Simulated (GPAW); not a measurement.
**Work function of O/Ag(100) at several levels**

Aim: the work function of both faces of O/Ag(100), and its spread over functionals and bases.

Method: GPAW, PAW setups; slab in vacuum, relaxation, in the first sound run; inputs show where later runs differ, in GPAW 26.7.0.

**1. Set-up**

The cell holds 5 atoms: 4 Ag and 1 O. Its edges and angles: a = 2.892 Å, b = 2.892 Å, c = 25.672 Å, α = 90.0°, β = 90.0°, γ = 90.0°. Vacuum lies along c.

Structure file:

```
Ag O
1.0
     2.89207    0.00000    0.00000
     0.00000    2.89207    0.00000
     0.00000    0.00000   25.67158
Ag O
4 1
Direct
  0.50000 0.50000 0.35058
  0.00000 0.00000 0.43024
  0.50000 0.50000 0.50990
  0.00000 0.00000 0.58956
  0.50000 0.00000 0.64942
```

**2. Relaxing the atoms**

The atoms are relaxed first, since the surface dipole, and with it the work function, follows the positions of the outer layers. The lowest 2 atoms are held at bulk positions and keep their forces.

The input, run.py:

```python
import json
import numpy as np
from ase import Atoms
from ase.constraints import FixAtoms
from ase.optimize import BFGS
from gpaw import GPAW, PW

slab = Atoms(
    ['Ag', 'Ag', 'Ag', 'Ag', 'O'],
    positions=[
        [1.44603, 1.44603, 9.00000],
        [0.00000, 0.00000, 11.04500],
        [1.44603, 1.44603, 13.09000],
        [0.00000, 0.00000, 15.13500],
        [1.44603, 0.00000, 16.67158]],
    cell=[[2.89207, 0.0, 0.0], [0.0, 2.89207, 0.0], [0.0, 0.0, 25.67158]],
    pbc=[True, True, False])

slab.calc = GPAW(mode=PW(500), xc='PBE', kpts={'size': (11, 11, 1), 'gamma': True},
                 occupations={'name': 'fermi-dirac', 'width': 0.1}, nbands='160%',
                 convergence={'density': 1e-05}, maxiter=200,
                 poissonsolver={'dipolelayer': 'xy'},
                 symmetry={'tolerance': 1e-3, 'extra_ids': [1, 1, 0, 0, 0]}, txt='slab.txt')
result = {}
slab.set_constraint(FixAtoms([0, 1]))
path = []
opt = BFGS(slab, maxstep=0.2)
opt.attach(lambda: path.append((slab.get_potential_energy(), slab.positions.tolist(), slab.get_forces().tolist())))
result['relaxed'] = bool(opt.run(fmax=0.03, steps=40))
result['path'] = path
energy = slab.get_potential_energy()
fermi = slab.calc.get_fermi_level()
v = slab.calc.get_electrostatic_potential().mean((0, 1)) - fermi
n = slab.calc.get_pseudo_density().mean((0, 1))
L = slab.cell[2, 2]
z = np.arange(len(v)) * L / len(v)
low, high = slab.positions[:, 2].min(), slab.positions[:, 2].max()
below, above = np.interp([low - 6.8, high + 6.8], z, v)
slopes = [np.interp(x, z, np.gradient(v, z)) for x in (low - 6.8, high + 6.8)]
eps = np.array([[slab.calc.get_eigenvalues(k, s) for k in range(len(slab.calc.get_ibz_k_points()))]
                for s in range(slab.calc.get_number_of_spins())]) - fermi
top, bottom = eps[eps < 0].max(), eps[eps > 0].min()
dipole = slab.get_dipole_moment()[2]
print(f'energy {energy:.4f} eV, Fermi level {fermi:.4f} eV, dipole {dipole:.5f} e A')
print(f'potential 6.8 A off the faces, from the Fermi level: lower {below:.4f} eV, upper {above:.4f} eV')
print(f'slope of the potential there: lower {slopes[0]:.5f}, upper {slopes[1]:.5f} eV/A')
print(f'nearest levels on the mesh: {top:.4f} and {bottom:.4f} eV')
print('magnetic moment', round(slab.get_magnetic_moment(), 3))
result.update(energy=energy, fermi=fermi, dipole=dipole, below=below, above=above, slopes=slopes, edges=[top, bottom],
              z=z.tolist(), v=v.tolist(), n=n.tolist(), positions=slab.positions.tolist(),
              forces=slab.get_forces(apply_constraint=False).tolist(), moments=slab.get_magnetic_moments().tolist())
json.dump(result, open('result.json', 'w'))
```

Run with:

```sh
$ OMP_NUM_THREADS=1 OPENBLAS_NUM_THREADS=1 python run.py
```

What it wrote:

```text
Step          Energy          fmax
BFGS:    0      -14.319710        1.437335
BFGS:    1      -14.366010        1.191027
BFGS:    2      -14.424724        0.892999
BFGS:    3      -14.447948        0.248571
BFGS:    4      -14.450788        0.207102
BFGS:    5      -14.451710        0.182860
BFGS:    6      -14.453160        0.118168
BFGS:    7      -14.454242        0.078790
BFGS:    8      -14.454481        0.037437
BFGS:    9      -14.454507        0.016039
energy -14.4149 eV, Fermi level -1.4051 eV, dipole -0.18124 e A
potential 6.8 A off the faces, from the Fermi level: lower 4.3516 eV, upper 8.2802 eV
slope of the potential there: lower -0.00055, upper 0.00009 eV/A
nearest levels on the mesh: -0.0189 and 0.0141 eV
magnetic moment 0.0
```

Run time: 42 min. Hardware: 1 thread of Arm Neoverse V1, shared host; peak memory 0.43 GiB.

The steps of the relaxation:

```csv
step,energy less that of the first step (eV),largest force (eV/Å)
1,0.0000,1.4373
2,-0.0484,1.1910
3,-0.1152,0.8930
4,-0.1361,0.2486
5,-0.1396,0.2071
6,-0.1407,0.1829
7,-0.1424,0.1182
8,-0.1436,0.0788
9,-0.1437,0.0374
10,-0.1437,0.0160
```

The atoms that moved most (Å):

```csv
atom,dx,dy,dz,length
Ag4,0.000,0.000,0.088,0.088
O5,0.000,0.000,-0.085,0.085
Ag3,0.000,0.000,0.048,0.048
```

Final coordinates:

```xyz
5
Lattice="2.8921 0.0000 0.0000 0.0000 2.8921 0.0000 0.0000 0.0000 25.6716" Properties=species:S:1:pos:R:3
Ag    1.4460    1.4460    9.0000
Ag    0.0000    0.0000   11.0450
Ag    1.4460    1.4460   13.1380
Ag    0.0000    0.0000   15.2233
O     1.4460    0.0000   16.5862
```

Numbers from this step:

```yaml
dipole_along_the_normal: -0.1812 e·Å
levels_nearest_the_fermi_level_on_the_mesh: -0.01891, 0.01408 eV from the Fermi level
upper_work_function: 8.280 eV
lower_work_function: 4.352 eV
```

The electrostatic potential energy of an electron (without an applied field's), less the Fermi level, planar mean oscillates, so the rows of the table below give means over windows of 2.09 Å about each position, cut where the curve ends. Its maxima inside the range that stand out by 2 % of the span (Å: eV): 10.0: -0.744, 12.1: -0.395, 14.2: -0.442, 16.1: -1.36, 23.0: 8.28. Its minima: 9.0: -17.2, 11.0: -17.5, 13.1: -17.4, 15.2: -17.4, 16.5: -6.53.

The electrostatic potential energy of an electron (without an applied field's), less the Fermi level, planar mean by z; means over each step:

```csv
z (Å),"electrostatic potential energy of an electron (without an applied field's), less the Fermi level, planar mean (eV)"
1.04,4.53
3.13,4.35
5.22,4.34
7.31,2.89
9.40,-7.95
11.49,-7.94
13.58,-7.91
15.67,-8.56
17.77,6.50
19.85,8.28
21.95,8.28
24.03,8.28
```

The pseudo valence density, planar mean oscillates, so the rows of the table below give means over windows of 2.09 Å about each position, cut where the curve ends. Its maxima inside the range that stand out by 2 % of the span (Å: e/Å³): 8.9: 2.19, 11.0: 2.24, 13.1: 2.23, 15.2: 2.23, 16.5: 0.836. Its minima: 10.1: 0.270, 12.2: 0.256, 14.3: 0.262, 16.0: 0.500.

Table of pseudo valence density, planar mean by z; means over each step:

z (Å), pseudo valence density, planar mean (e/Å³) and a bar:
```
     3.13       0.00 
     5.22       0.00 
     7.31       0.07 ##
     9.40       0.98 ###########################
    11.49       0.97 ##########################
    13.58       0.97 ###########################
    15.67       1.10 ##############################
    17.77       0.13 ####
    19.85       0.00
```

The relaxation lowered the energy of the cell by 0.144 eV (energies extrapolated to zero smearing; the optimiser's log prints free energies). The largest force left on a free atom is 0.016 eV/Å.

**3. The slab's potential**

The work function is the vacuum plateau of the electrostatic potential less the Fermi level; a dipole layer lets the two faces have plateaus of their own.

This step: GPAW, PAW setups; slab in vacuum (GPAW 26.7.0).

Edit run.py of step 2 so:

```diff
@@ -3,4 +3,2 @@
 from ase import Atoms
-from ase.constraints import FixAtoms
-from ase.optimize import BFGS
 from gpaw import GPAW, PW
@@ -12,5 +10,5 @@
         [0.00000, 0.00000, 11.04500],
-        [1.44603, 1.44603, 13.09000],
-        [0.00000, 0.00000, 15.13500],
-        [1.44603, 0.00000, 16.67158]],
+        [1.44603, 1.44603, 13.13798],
+        [0.00000, 0.00000, 15.22326],
+        [1.44603, 0.00000, 16.58624]],
     cell=[[2.89207, 0.0, 0.0], [0.0, 2.89207, 0.0], [0.0, 0.0, 25.67158]],
@@ -22,10 +20,4 @@
                  poissonsolver={'dipolelayer': 'xy'},
-                 symmetry={'tolerance': 1e-3, 'extra_ids': [1, 1, 0, 0, 0]}, txt='slab.txt')
+                 symmetry={'tolerance': 1e-3}, txt='slab.txt')
 result = {}
-slab.set_constraint(FixAtoms([0, 1]))
-path = []
-opt = BFGS(slab, maxstep=0.2)
-opt.attach(lambda: path.append((slab.get_potential_energy(), slab.positions.tolist(), slab.get_forces().tolist())))
-result['relaxed'] = bool(opt.run(fmax=0.03, steps=40))
-result['path'] = path
 energy = slab.get_potential_energy()
```

What it wrote:

```text
energy -14.4149 eV, Fermi level -1.4050 eV, dipole -0.18202 e A
potential 6.8 A off the faces, from the Fermi level: lower 4.3518 eV, upper 8.2790 eV
slope of the potential there: lower -0.00047, upper -0.00002 eV/A
nearest levels on the mesh: -0.0190 and 0.0140 eV
magnetic moment 0.0
```

The job ended after 8.1 min (1 thread; peak memory 0.42 GiB).

This step gave:

| Quantity | Value |
| --- | --- |
| dipole along the normal | -0.1820 e·Å |
| levels nearest the Fermi level on the mesh | -0.01899, 0.01400 eV from the Fermi level |
| upper work function | 8.279 eV |

Table of electrostatic potential energy of an electron (without an applied field's), less the Fermi level, planar mean by z:

```csv
z (Å),"electrostatic potential energy of an electron (without an applied field's), less the Fermi level, planar mean (eV)"
0.0,6.32
0.5,4.35
1.0,4.35
1.5,4.35
2.0,4.35
2.5,4.35
3.0,4.35
3.5,4.35
4.0,4.35
4.5,4.35
5.0,4.35
5.5,4.34
6.0,4.33
6.5,4.28
7.0,4.11
7.5,3.53
8.0,1.29
8.5,-7.18
9.0,-17.2
9.5,-7.37
10.0,-0.755
10.5,-6.52
11.0,-17.3
11.5,-8.69
12.0,-0.612
12.5,-4.32
13.0,-16.2
13.5,-11.1
14.0,-1.17
14.5,-2.98
15.0,-14.8
15.5,-13.2
16.0,-1.88
16.5,-6.08
17.0,3.19
17.5,7.57
18.0,8.17
18.5,8.26
19.0,8.28
19.5,8.28
20.0,8.28
20.5,8.28
21.0,8.28
21.5,8.28
22.0,8.28
22.5,8.28
23.0,8.28
23.5,8.28
24.0,8.28
24.5,8.28
25.0,8.28
25.5,7.28
```

The pseudo valence density, planar mean oscillates, so the rows of the table below give means over windows of 2.09 Å about each position, cut where the curve ends. Its maxima inside the range that stand out by 2 % of the span (Å: e/Å³): 8.9: 2.19, 11.0: 2.24, 13.1: 2.23, 15.2: 2.23, 16.5: 0.836. Its minima: 10.1: 0.270, 12.2: 0.256, 14.3: 0.262, 16.0: 0.500.

Pseudo valence density, planar mean against z; means over each step:

z (Å), pseudo valence density, planar mean (e/Å³) and a bar:
```
     3.13       0.00 
     5.22       0.00 
     7.31       0.07 ##
     9.40       0.98 ###########################
    11.49       0.97 ##########################
    13.58       0.97 ###########################
    15.67       1.10 ##############################
    17.77       0.13 ####
    19.85       0.00
```

Force by atom:

```csv
atom,x (eV/Å),y (eV/Å),z (eV/Å),size
Ag1,0.000,0.000,-0.103,0.103
Ag2,0.000,0.000,0.008,0.008
Ag3,0.000,0.000,0.003,0.003
Ag4,0.000,0.000,0.014,0.014
O5,0.000,0.000,0.018,0.018
```

The potential is flat to 4.7e-4 eV/Å where it is read, so the vacuum is wide enough.

**4. Self-consistent run: xc = "LDA"**

The same geometry under LDA, to see how far the functional moves the levels against the vacuum.

Edit run.py of step 3 so:

```diff
@@ -16,3 +16,3 @@
 
-slab.calc = GPAW(mode=PW(500), xc='PBE', kpts={'size': (11, 11, 1), 'gamma': True},
+slab.calc = GPAW(mode=PW(500), xc='LDA', kpts={'size': (11, 11, 1), 'gamma': True},
                  occupations={'name': 'fermi-dirac', 'width': 0.1}, nbands='160%',
```

What it wrote:

```text
energy -18.9444 eV, Fermi level -1.7821 eV, dipole -0.17726 e A
potential 6.8 A off the faces, from the Fermi level: lower 4.7680 eV, upper 8.5922 eV
slope of the potential there: lower -0.00041, upper -0.00005 eV/A
nearest levels on the mesh: -0.0070 and 0.0166 eV
magnetic moment 0.0
```

Wall time 7.6 min (1 thread); peak memory 0.42 GiB.

Numbers from this step:

* dipole along the normal: -0.1773 e·Å
* levels nearest the Fermi level on the mesh: -0.006983, 0.01662 eV from the Fermi level
* upper work function: 8.592 eV
* lower work function: 4.768 eV

The electrostatic potential energy of an electron (without an applied field's), less the Fermi level, planar mean oscillates, so the rows of the table below give means over windows of 2.09 Å about each position, cut where the curve ends. Its maxima inside the range that stand out by 2 % of the span (Å: eV): 10.0: -0.242, 12.1: 0.0970, 14.2: 0.0289, 16.1: -0.993, 21.9: 8.59. Its minima: 9.0: -16.9, 11.0: -17.2, 13.1: -17.0, 15.2: -17.1, 16.5: -6.24.

Electrostatic potential energy of an electron (without an applied field's), less the Fermi level, planar mean against z; means over each step:

z (Å), electrostatic potential energy of an electron (without an applied field's), less the Fermi level, planar mean (eV) and a bar from the least value:
```
     1.04        4.9 #######################
     3.13        4.8 #######################
     5.22        4.8 #######################
     7.31        3.3 #####################
     9.40       -7.5 #
    11.49       -7.5 #
    13.58       -7.5 #
    15.67       -8.2 
    17.77        6.8 ###########################
    19.85        8.6 ##############################
    21.95        8.6 ##############################
    24.03        8.6 ##############################
```

The pseudo valence density, planar mean oscillates, so the rows of the table below give means over windows of 2.09 Å about each position, cut where the curve ends. Its maxima inside the range that stand out by 2 % of the span (Å: e/Å³): 8.9: 2.19, 11.0: 2.23, 13.1: 2.23, 15.2: 2.23, 16.5: 0.835. Its minima: 10.1: 0.272, 12.2: 0.258, 14.3: 0.265, 16.0: 0.504.

The pseudo valence density, planar mean by z; means over each step:

```csv
z (Å),"pseudo valence density, planar mean (e/Å³)"
3.13,0
5.22,2.3e-4
7.31,0.0700
9.40,0.980
11.49,0.972
13.58,0.975
15.67,1.10
17.77,0.135
19.85,5.3e-5
```

Force by atom:

```csv
atom,x (eV/Å),y (eV/Å),z (eV/Å),size
Ag1,0.000,0.000,0.517,0.517
Ag2,0.000,0.000,-0.024,0.024
Ag3,0.000,0.000,0.007,0.007
Ag4,0.000,0.000,0.403,0.403
O5,0.000,0.000,-0.962,0.962
```

The upper face's work function is 8.592 eV, against 8.279 eV in the first plane-wave PBE run at this geometry.

**5. Self-consistent run: xc = "RPBE"**

The same geometry under RPBE, to see how far the functional moves the levels against the vacuum.

Edit run.py of step 4 so:

```diff
@@ -16,3 +16,3 @@
 
-slab.calc = GPAW(mode=PW(500), xc='LDA', kpts={'size': (11, 11, 1), 'gamma': True},
+slab.calc = GPAW(mode=PW(500), xc='RPBE', kpts={'size': (11, 11, 1), 'gamma': True},
                  occupations={'name': 'fermi-dirac', 'width': 0.1}, nbands='160%',
```

What it wrote:

```text
energy -12.1232 eV, Fermi level -1.2500 eV, dipole -0.18543 e A
potential 6.8 A off the faces, from the Fermi level: lower 4.1530 eV, upper 8.1541 eV
slope of the potential there: lower -0.00037, upper -0.00002 eV/A
nearest levels on the mesh: -0.0247 and 0.0091 eV
magnetic moment 0.0
```

The job ended after 7.8 min (1 thread; peak memory 0.42 GiB).

Numbers from this step:

| Item | Value |
| --- | --- |
| dipole along the normal | -0.1854 e·Å |
| levels nearest the Fermi level on the mesh | -0.02472, 0.009120 eV from the Fermi level |
| upper work function | 8.154 eV |
| lower work function | 4.153 eV |

The upper face's work function is 8.154 eV, against 8.279 eV in the first plane-wave PBE run at this geometry.

**6. Self-consistent run: xc = "vdW-DF2"**

The same geometry under vdW-DF2, to see how far the functional moves the levels against the vacuum (the van der Waals functionals take revPBE setups).

Edit run.py of step 5 so:

```diff
@@ -16,3 +16,3 @@
 
-slab.calc = GPAW(mode=PW(500), xc='RPBE', kpts={'size': (11, 11, 1), 'gamma': True},
+slab.calc = GPAW(mode=PW(500), xc='vdW-DF2', kpts={'size': (11, 11, 1), 'gamma': True},
                  occupations={'name': 'fermi-dirac', 'width': 0.1}, nbands='160%',
```

What it wrote:

```text
energy -395.5331 eV, Fermi level -1.6585 eV, dipole -0.18951 e A
potential 6.8 A off the faces, from the Fermi level: lower 4.7652 eV, upper 8.8552 eV
slope of the potential there: lower -0.00064, upper -0.00009 eV/A
nearest levels on the mesh: -0.0310 and 0.0013 eV
magnetic moment 0.0
```

It took 51 min on 1 thread; peak memory 0.58 GiB.

Numbers from this step:

| Item | Value |
| --- | --- |
| dipole along the normal | -0.1895 e·Å |
| levels nearest the Fermi level on the mesh | -0.03098, 0.001298 eV from the Fermi level |
| upper work function | 8.855 eV |
| lower work function | 4.765 eV |

The electrostatic potential energy of an electron (without an applied field's), less the Fermi level, planar mean oscillates, so the rows of the table below give means over windows of 2.09 Å about each position, cut where the curve ends. Its maxima inside the range that stand out by 2 % of the span (Å: eV): 10.0: -1.11, 12.1: -0.777, 14.2: -0.774, 16.2: -1.28, 21.1: 8.86. Its minima: 9.0: -17.3, 11.0: -17.7, 13.1: -17.6, 15.2: -17.5, 16.5: -6.21.

Electrostatic potential energy of an electron (without an applied field's), less the Fermi level, planar mean against z; means over each step:

```csv
z (Å),"electrostatic potential energy of an electron (without an applied field's), less the Fermi level, planar mean (eV)"
1.04,4.95
3.13,4.76
5.22,4.75
7.31,3.14
9.40,-8.17
11.49,-8.24
13.58,-8.19
15.67,-8.54
17.77,7.01
19.85,8.85
21.95,8.86
24.03,8.85
```

The upper face's work function is 8.855 eV, against 8.279 eV in the first plane-wave PBE run at this geometry.

**7. OptPBE vdW: xc = "optPBE-vdW"**

The same geometry under optPBE-vdW, to see how far the functional moves the levels against the vacuum (the van der Waals functionals take revPBE setups).

Edit run.py of step 6 so:

```diff
@@ -16,3 +16,3 @@
 
-slab.calc = GPAW(mode=PW(500), xc='vdW-DF2', kpts={'size': (11, 11, 1), 'gamma': True},
+slab.calc = GPAW(mode=PW(500), xc='optPBE-vdW', kpts={'size': (11, 11, 1), 'gamma': True},
                  occupations={'name': 'fermi-dirac', 'width': 0.1}, nbands='160%',
```

What it wrote:

```text
energy -75.5131 eV, Fermi level -1.5433 eV, dipole -0.18754 e A
potential 6.8 A off the faces, from the Fermi level: lower 4.5279 eV, upper 8.5743 eV
slope of the potential there: lower -0.00049, upper -0.00001 eV/A
nearest levels on the mesh: -0.0243 and 0.0089 eV
magnetic moment 0.0
```

Wall time 7.3 min (1 thread); peak memory 0.57 GiB.

Numbers from this step:

```yaml
dipole_along_the_normal: -0.1875 e·Å
levels_nearest_the_fermi_level_on_the_mesh: -0.02434, 0.008929 eV from the Fermi level
upper_work_function: 8.574 eV
lower_work_function: 4.528 eV
```

The upper face's work function is 8.574 eV, against 8.279 eV in the first plane-wave PBE run at this geometry.

**8. Self-consistent run: xc = "revPBE"**

The same geometry under revPBE, to see how far the functional moves the levels against the vacuum.

Edit run.py of step 7 so:

```diff
@@ -16,3 +16,3 @@
 
-slab.calc = GPAW(mode=PW(500), xc='optPBE-vdW', kpts={'size': (11, 11, 1), 'gamma': True},
+slab.calc = GPAW(mode=PW(500), xc='revPBE', kpts={'size': (11, 11, 1), 'gamma': True},
                  occupations={'name': 'fermi-dirac', 'width': 0.1}, nbands='160%',
```

What it wrote:

```text
energy -12.5154 eV, Fermi level -1.2722 eV, dipole -0.18419 e A
potential 6.8 A off the faces, from the Fermi level: lower 4.1785 eV, upper 8.1528 eV
slope of the potential there: lower -0.00043, upper -0.00004 eV/A
nearest levels on the mesh: -0.0234 and 0.0102 eV
magnetic moment 0.0
```

The job ended after 8.6 min (1 thread; peak memory 0.42 GiB).

This step gave:

```
dipole along the normal                    : -0.1842 e·Å
levels nearest the Fermi level on the mesh : -0.02342, 0.01023 eV from the Fermi level
upper work function                        : 8.153 eV
lower work function                        : 4.178 eV
```

Table of electrostatic potential energy of an electron (without an applied field's), less the Fermi level, planar mean by z:

```csv
z (Å),"electrostatic potential energy of an electron (without an applied field's), less the Fermi level, planar mean (eV)"
0.0,6.17
0.5,4.18
1.0,4.18
1.5,4.18
2.0,4.18
2.5,4.18
3.0,4.18
3.5,4.18
4.0,4.18
4.5,4.18
5.0,4.17
5.5,4.17
6.0,4.16
6.5,4.11
7.0,3.94
7.5,3.36
8.0,1.14
8.5,-7.30
9.0,-17.3
9.5,-7.49
10.0,-0.884
10.5,-6.64
11.0,-17.4
11.5,-8.79
12.0,-0.736
12.5,-4.43
13.0,-16.3
13.5,-11.2
14.0,-1.29
14.5,-3.10
15.0,-14.9
15.5,-13.3
16.0,-1.98
16.5,-6.18
17.0,3.08
17.5,7.45
18.0,8.04
18.5,8.13
19.0,8.15
19.5,8.15
20.0,8.15
20.5,8.15
21.0,8.15
21.5,8.15
22.0,8.15
22.5,8.15
23.0,8.15
23.5,8.15
24.0,8.15
24.5,8.15
25.0,8.15
25.5,7.14
```

The upper face's work function is 8.153 eV, against 8.279 eV in the first plane-wave PBE run at this geometry.

(Part 1 of 2 ends here.)

[Logs are printed without paths, hosts, clocks, repeated set-up lines and the standing remarks that a program may print on its own settings, such as how far it seeks lower states.]

[Hosts, paths, dates, database ids (printed as entryN), source tags and the programs' standing remarks are cut or masked in the printed files.]
